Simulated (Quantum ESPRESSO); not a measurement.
# Cr(100), 5 layers: cutoff convergence, part 4 of 5

Aim: how far one choice must go before the vacuum level and the energy of Cr(100), 5 layers stand still, and what it costs.

Quantum ESPRESSO 7.5; plane-wave DFT, PBE, SSSP efficiency pseudopotentials.

So far. Step 5 (Self-consistent run: ecutwfc 38 Ry, ecutrho 304 Ry): Counted from each run's own zero (the Fermi level), the vacuum level differs from the first run's by +4 meV. Step 6 (Ground state: ecutwfc 31 Ry, ecutrho 248 Ry): Counted from each run's own zero (the Fermi level), the vacuum level differs from the first run's by -3 meV.

## (7) Ground state: ecutwfc 25 Ry, ecutrho 200 Ry

c5.in

```
&control
  prefix = 'c5'
  outdir = './out'
  pseudo_dir = './pseudo'
  calculation = 'scf'
  tprnfor = .true.
/
&system
  ibrav = 0
  nat = 5
  ntyp = 2
  ecutwfc = 25
  ecutrho = 200
  occupations = 'smearing'
  smearing = 'mv'
  degauss = 0.02
  assume_isolated = 'esm'
  esm_bc = 'bc1'
  nspin = 2
  starting_magnetization(1) = 0.33
  starting_magnetization(2) = -0.33
/
&electrons
  conv_thr = 1e-07
  mixing_beta = 0.4
  electron_maxstep = 120
  mixing_mode = 'local-TF'
/
ATOMIC_SPECIES
  Cr  51.9961  cr_pbe_v1.5.uspp.F.UPF
  Cr2 51.9961  cr_pbe_v1.5.uspp.F.UPF
CELL_PARAMETERS angstrom
  2.88000000000000 0.00000000000000 0.00000000000000
  0.00000000000000 2.88000000000000 0.00000000000000
  0.00000000000000 0.00000000000000 21.76000000000000
ATOMIC_POSITIONS crystal
  Cr  0.000000000000 0.000000000000 -0.132352941176
  Cr2 0.500000000000 0.500000000000 -0.066176470588
  Cr  0.000000000000 0.000000000000 0.000000000000
  Cr2 0.500000000000 0.500000000000 0.066176470588
  Cr  0.000000000000 0.000000000000 0.132352941176
K_POINTS automatic
  8 8 1 0 0 0
```

The run is started by

```sh
> OMP_NUM_THREADS=1 mpirun -n 4 pw.x -nk 4 -in c5.in > c5.out
```

The log of the run:

```text
[banner, memory and clock lines left out]
Program PWSCF v.7.5 starts
[...]
Message from routine setup:
[...]
number of electrons       =        70.00
     number of Kohn-Sham states=           42
     kinetic-energy cutoff     =      25.0000  Ry
     charge density cutoff     =     200.0000  Ry
[...]
number of k points=    15  Marzari-Vanderbilt smearing, width (Ry)=  0.0200
[...]
Dense  grid:    58281 G-vectors     FFT dimensions: (  25,  25, 192)
[...]
negative rho (up, down):  4.482E-03 2.292E-03
     Starting wfcs are   50 randomized atomic wfcs
[...]
negative rho (up, down):  2.451E-02 1.809E-02
[...]
estimated scf accuracy    <       9.66909074 Ry
     total magnetization       =     2.02 Bohr mag/cell
     absolute magnetization    =    10.66 Bohr mag/cell
[...]
negative rho (up, down):  6.018E-02 5.174E-02
[...]
estimated scf accuracy    <       3.88388522 Ry
     total magnetization       =     3.14 Bohr mag/cell
     absolute magnetization    =    11.81 Bohr mag/cell
[...]
negative rho (up, down):  3.513E-02 3.695E-02
[...]
estimated scf accuracy    <       0.78718560 Ry
     total magnetization       =     3.94 Bohr mag/cell
     absolute magnetization    =    14.06 Bohr mag/cell
[...]
negative rho (up, down):  2.834E-02 3.487E-02
[...]
estimated scf accuracy    <       0.05102512 Ry
     total magnetization       =     4.10 Bohr mag/cell
     absolute magnetization    =    13.45 Bohr mag/cell
[...]
negative rho (up, down):  2.559E-02 3.564E-02
[...]
estimated scf accuracy    <       0.02388743 Ry
     total magnetization       =     4.13 Bohr mag/cell
     absolute magnetization    =    12.93 Bohr mag/cell
[...]
negative rho (up, down):  1.948E-02 3.585E-02
[...]
estimated scf accuracy    <       0.01499559 Ry
     total magnetization       =     4.19 Bohr mag/cell
     absolute magnetization    =    12.91 Bohr mag/cell
[...]
negative rho (up, down):  1.875E-02 3.409E-02
[...]
estimated scf accuracy    <       0.00808906 Ry
     total magnetization       =     4.27 Bohr mag/cell
     absolute magnetization    =    12.52 Bohr mag/cell
[...]
negative rho (up, down):  1.801E-02 3.395E-02
[...]
estimated scf accuracy    <       0.00711085 Ry
     total magnetization       =     4.27 Bohr mag/cell
     absolute magnetization    =    12.42 Bohr mag/cell
[...]
negative rho (up, down):  1.685E-02 3.262E-02
[...]
estimated scf accuracy    <       0.00402190 Ry
     total magnetization       =     4.28 Bohr mag/cell
     absolute magnetization    =    12.37 Bohr mag/cell
[...]
negative rho (up, down):  1.363E-02 2.657E-02
[...]
estimated scf accuracy    <       0.00562645 Ry
     total magnetization       =     4.28 Bohr mag/cell
     absolute magnetization    =    12.23 Bohr mag/cell
[...]
negative rho (up, down):  1.271E-02 2.451E-02
[...]
estimated scf accuracy    <       0.02681624 Ry
     total magnetization       =     4.24 Bohr mag/cell
     absolute magnetization    =    11.56 Bohr mag/cell
[...]
negative rho (up, down):  1.153E-02 2.301E-02
[...]
estimated scf accuracy    <       0.00298107 Ry
     total magnetization       =     4.15 Bohr mag/cell
     absolute magnetization    =    11.22 Bohr mag/cell
[...]
negative rho (up, down):  1.011E-02 2.117E-02
[...]
estimated scf accuracy    <       0.00167292 Ry
     total magnetization       =     4.14 Bohr mag/cell
     absolute magnetization    =    11.19 Bohr mag/cell
[...]
negative rho (up, down):  8.015E-03 1.892E-02
[...]
estimated scf accuracy    <       0.00713017 Ry
     total magnetization       =     4.13 Bohr mag/cell
     absolute magnetization    =    11.14 Bohr mag/cell
[...]
negative rho (up, down):  5.429E-03 1.639E-02
[...]
estimated scf accuracy    <       0.00249879 Ry
     total magnetization       =     4.08 Bohr mag/cell
     absolute magnetization    =    11.05 Bohr mag/cell
[...]
negative rho (up, down):  4.256E-03 1.506E-02
[...]
estimated scf accuracy    <       0.00079335 Ry
     total magnetization       =     4.08 Bohr mag/cell
     absolute magnetization    =    11.01 Bohr mag/cell
[...]
negative rho (up, down):  3.238E-03 1.396E-02
[...]
estimated scf accuracy    <       0.00153207 Ry
     total magnetization       =     4.12 Bohr mag/cell
     absolute magnetization    =    11.19 Bohr mag/cell
[...]
negative rho (up, down):  2.558E-03 1.316E-02
[...]
estimated scf accuracy    <       0.00004770 Ry
     total magnetization       =     4.14 Bohr mag/cell
     absolute magnetization    =    11.27 Bohr mag/cell
[...]
negative rho (up, down):  2.494E-03 1.308E-02
[...]
estimated scf accuracy    <       0.00005810 Ry
     total magnetization       =     4.14 Bohr mag/cell
     absolute magnetization    =    11.32 Bohr mag/cell
[...]
negative rho (up, down):  2.479E-03 1.307E-02
[...]
estimated scf accuracy    <       0.00000939 Ry
     total magnetization       =     4.15 Bohr mag/cell
     absolute magnetization    =    11.39 Bohr mag/cell
[...]
negative rho (up, down):  2.491E-03 1.309E-02
[...]
estimated scf accuracy    <       0.00000849 Ry
     total magnetization       =     4.15 Bohr mag/cell
     absolute magnetization    =    11.40 Bohr mag/cell
[...]
negative rho (up, down):  2.529E-03 1.314E-02
[...]
estimated scf accuracy    <       0.00000362 Ry
     total magnetization       =     4.15 Bohr mag/cell
     absolute magnetization    =    11.41 Bohr mag/cell
[...]
negative rho (up, down):  2.540E-03 1.314E-02
[...]
estimated scf accuracy    <       0.00001264 Ry
     total magnetization       =     4.16 Bohr mag/cell
     absolute magnetization    =    11.45 Bohr mag/cell
[...]
negative rho (up, down):  2.566E-03 1.317E-02
[...]
estimated scf accuracy    <       0.00000278 Ry
     total magnetization       =     4.16 Bohr mag/cell
     absolute magnetization    =    11.44 Bohr mag/cell
[...]
negative rho (up, down):  2.597E-03 1.320E-02
[...]
estimated scf accuracy    <       0.00000261 Ry
     total magnetization       =     4.16 Bohr mag/cell
     absolute magnetization    =    11.45 Bohr mag/cell
[...]
negative rho (up, down):  2.580E-03 1.319E-02
[...]
estimated scf accuracy    <       0.00000295 Ry
     total magnetization       =     4.16 Bohr mag/cell
     absolute magnetization    =    11.45 Bohr mag/cell
[...]
negative rho (up, down):  2.584E-03 1.317E-02
[...]
estimated scf accuracy    <       0.00000552 Ry
     total magnetization       =     4.16 Bohr mag/cell
     absolute magnetization    =    11.45 Bohr mag/cell
[...]
negative rho (up, down):  2.597E-03 1.318E-02
[...]
estimated scf accuracy    <       0.00000121 Ry
     total magnetization       =     4.16 Bohr mag/cell
     absolute magnetization    =    11.45 Bohr mag/cell
[...]
negative rho (up, down):  2.599E-03 1.319E-02
[...]
estimated scf accuracy    <       0.00000060 Ry
     total magnetization       =     4.16 Bohr mag/cell
     absolute magnetization    =    11.46 Bohr mag/cell
[...]
negative rho (up, down):  2.607E-03 1.319E-02
[...]
estimated scf accuracy    <       0.00000046 Ry
     total magnetization       =     4.16 Bohr mag/cell
     absolute magnetization    =    11.46 Bohr mag/cell
[...]
negative rho (up, down):  2.602E-03 1.319E-02
[...]
estimated scf accuracy    <       0.00000046 Ry
     total magnetization       =     4.16 Bohr mag/cell
     absolute magnetization    =    11.46 Bohr mag/cell
[...]
negative rho (up, down):  2.606E-03 1.319E-02
[...]
estimated scf accuracy    <       0.00000062 Ry
     total magnetization       =     4.16 Bohr mag/cell
     absolute magnetization    =    11.46 Bohr mag/cell
[...]
negative rho (up, down):  2.609E-03 1.320E-02
[...]
estimated scf accuracy    <       0.00000055 Ry
     total magnetization       =     4.16 Bohr mag/cell
     absolute magnetization    =    11.46 Bohr mag/cell
[...]
negative rho (up, down):  2.611E-03 1.319E-02
[...]
estimated scf accuracy    <       0.00000030 Ry
     total magnetization       =     4.16 Bohr mag/cell
     absolute magnetization    =    11.46 Bohr mag/cell
[...]
negative rho (up, down):  2.614E-03 1.319E-02
[...]
estimated scf accuracy    <       0.00000012 Ry
     total magnetization       =     4.16 Bohr mag/cell
     absolute magnetization    =    11.47 Bohr mag/cell
[...]
negative rho (up, down):  2.622E-03 1.320E-02
[...]
estimated scf accuracy    <       0.00000012 Ry
     total magnetization       =     4.16 Bohr mag/cell
     absolute magnetization    =    11.47 Bohr mag/cell
[...]
negative rho (up, down):  2.616E-03 1.319E-02
[...]
the Fermi energy is    -3.7410 ev
!    total energy              =    -876.66100733 Ry
     estimated scf accuracy    <       0.00000008 Ry
     smearing contrib. (-TS)   =       0.00166028 Ry
     internal energy E=F+TS    =    -876.66266760 Ry
[...]
one-electron contribution =    9041.21787176 Ry
     hartree contribution      =   -4539.38006894 Ry
     xc contribution           =    -112.25926974 Ry
     ewald contribution        =   -5266.24120069 Ry
     total magnetization       =     4.16 Bohr mag/cell
     absolute magnetization    =    11.47 Bohr mag/cell
     convergence has been achieved in  37 iterations
     negative rho (up, down):  2.616E-03 1.319E-02
[...]
Total force =     0.046735     Total SCF correction =     0.000595
[...]
```

Elapsed: 99 s, on 4 MPI ranks of Arm Neoverse V1, shared host; peak memory 0.55 GiB.

Read from the output:

| Quantity | Value |
| --- | --- |
| free energy | -11927.5806 eV |
| Fermi energy | -3.741 eV |
| magnetization | 4.16 μB |
| absolute magnetization | 11.47 μB |
| site moments | 2.699, -1.678, 1.398, -1.678, 2.699 μB |
| vacuum line at the lower end of the cell, over the Fermi level | 3.741 eV |
| vacuum line at the upper end of the cell, over the Fermi level | 3.741 eV |

The program's own clock; routines nest. Time by routine:

| routine | wall time (s) | calls |
| --- | --- | --- |
| PWSCF | 98.22 | 1 |
| electrons | 96.35 | 1 |
| c_bands | 71.05 | 37 |
| cegterg | 63.76 | 296 |
| h_psi | 40.55 | 2360 |
| fftw | 34.4 | 85826 |
| vloc_psi | 32.17 | 2360 |
| sum_band | 13.63 | 37 |
| calbec | 5.46 | 2688 |
| newd | 4.38 | 38 |
| add_vuspsi | 4.17 | 2360 |
| s_psi | 4.1 | 2360 |
| cdiaghg | 4.07 | 2352 |
| h_psi:calbec | 4.07 | 2360 |

Counted from each run's own zero (the Fermi level), the vacuum level differs from the first run's by +55 meV.

(Continued in part 5 of 5.)

[Logs are printed without paths, hosts, clocks, repeated set-up lines and the standing remarks that a program may print on its own settings, such as how far it seeks lower states.]

[Hosts, paths, dates, database ids (printed as entryN), source tags and the programs' standing remarks are cut or masked in the printed files.]

[Maps of the electrostatic potential energy from the unnamed code leave out the sawtooth potential of an applied field or a dipole correction, so their vacuum need not be flat; planar profiles and work functions include it.]
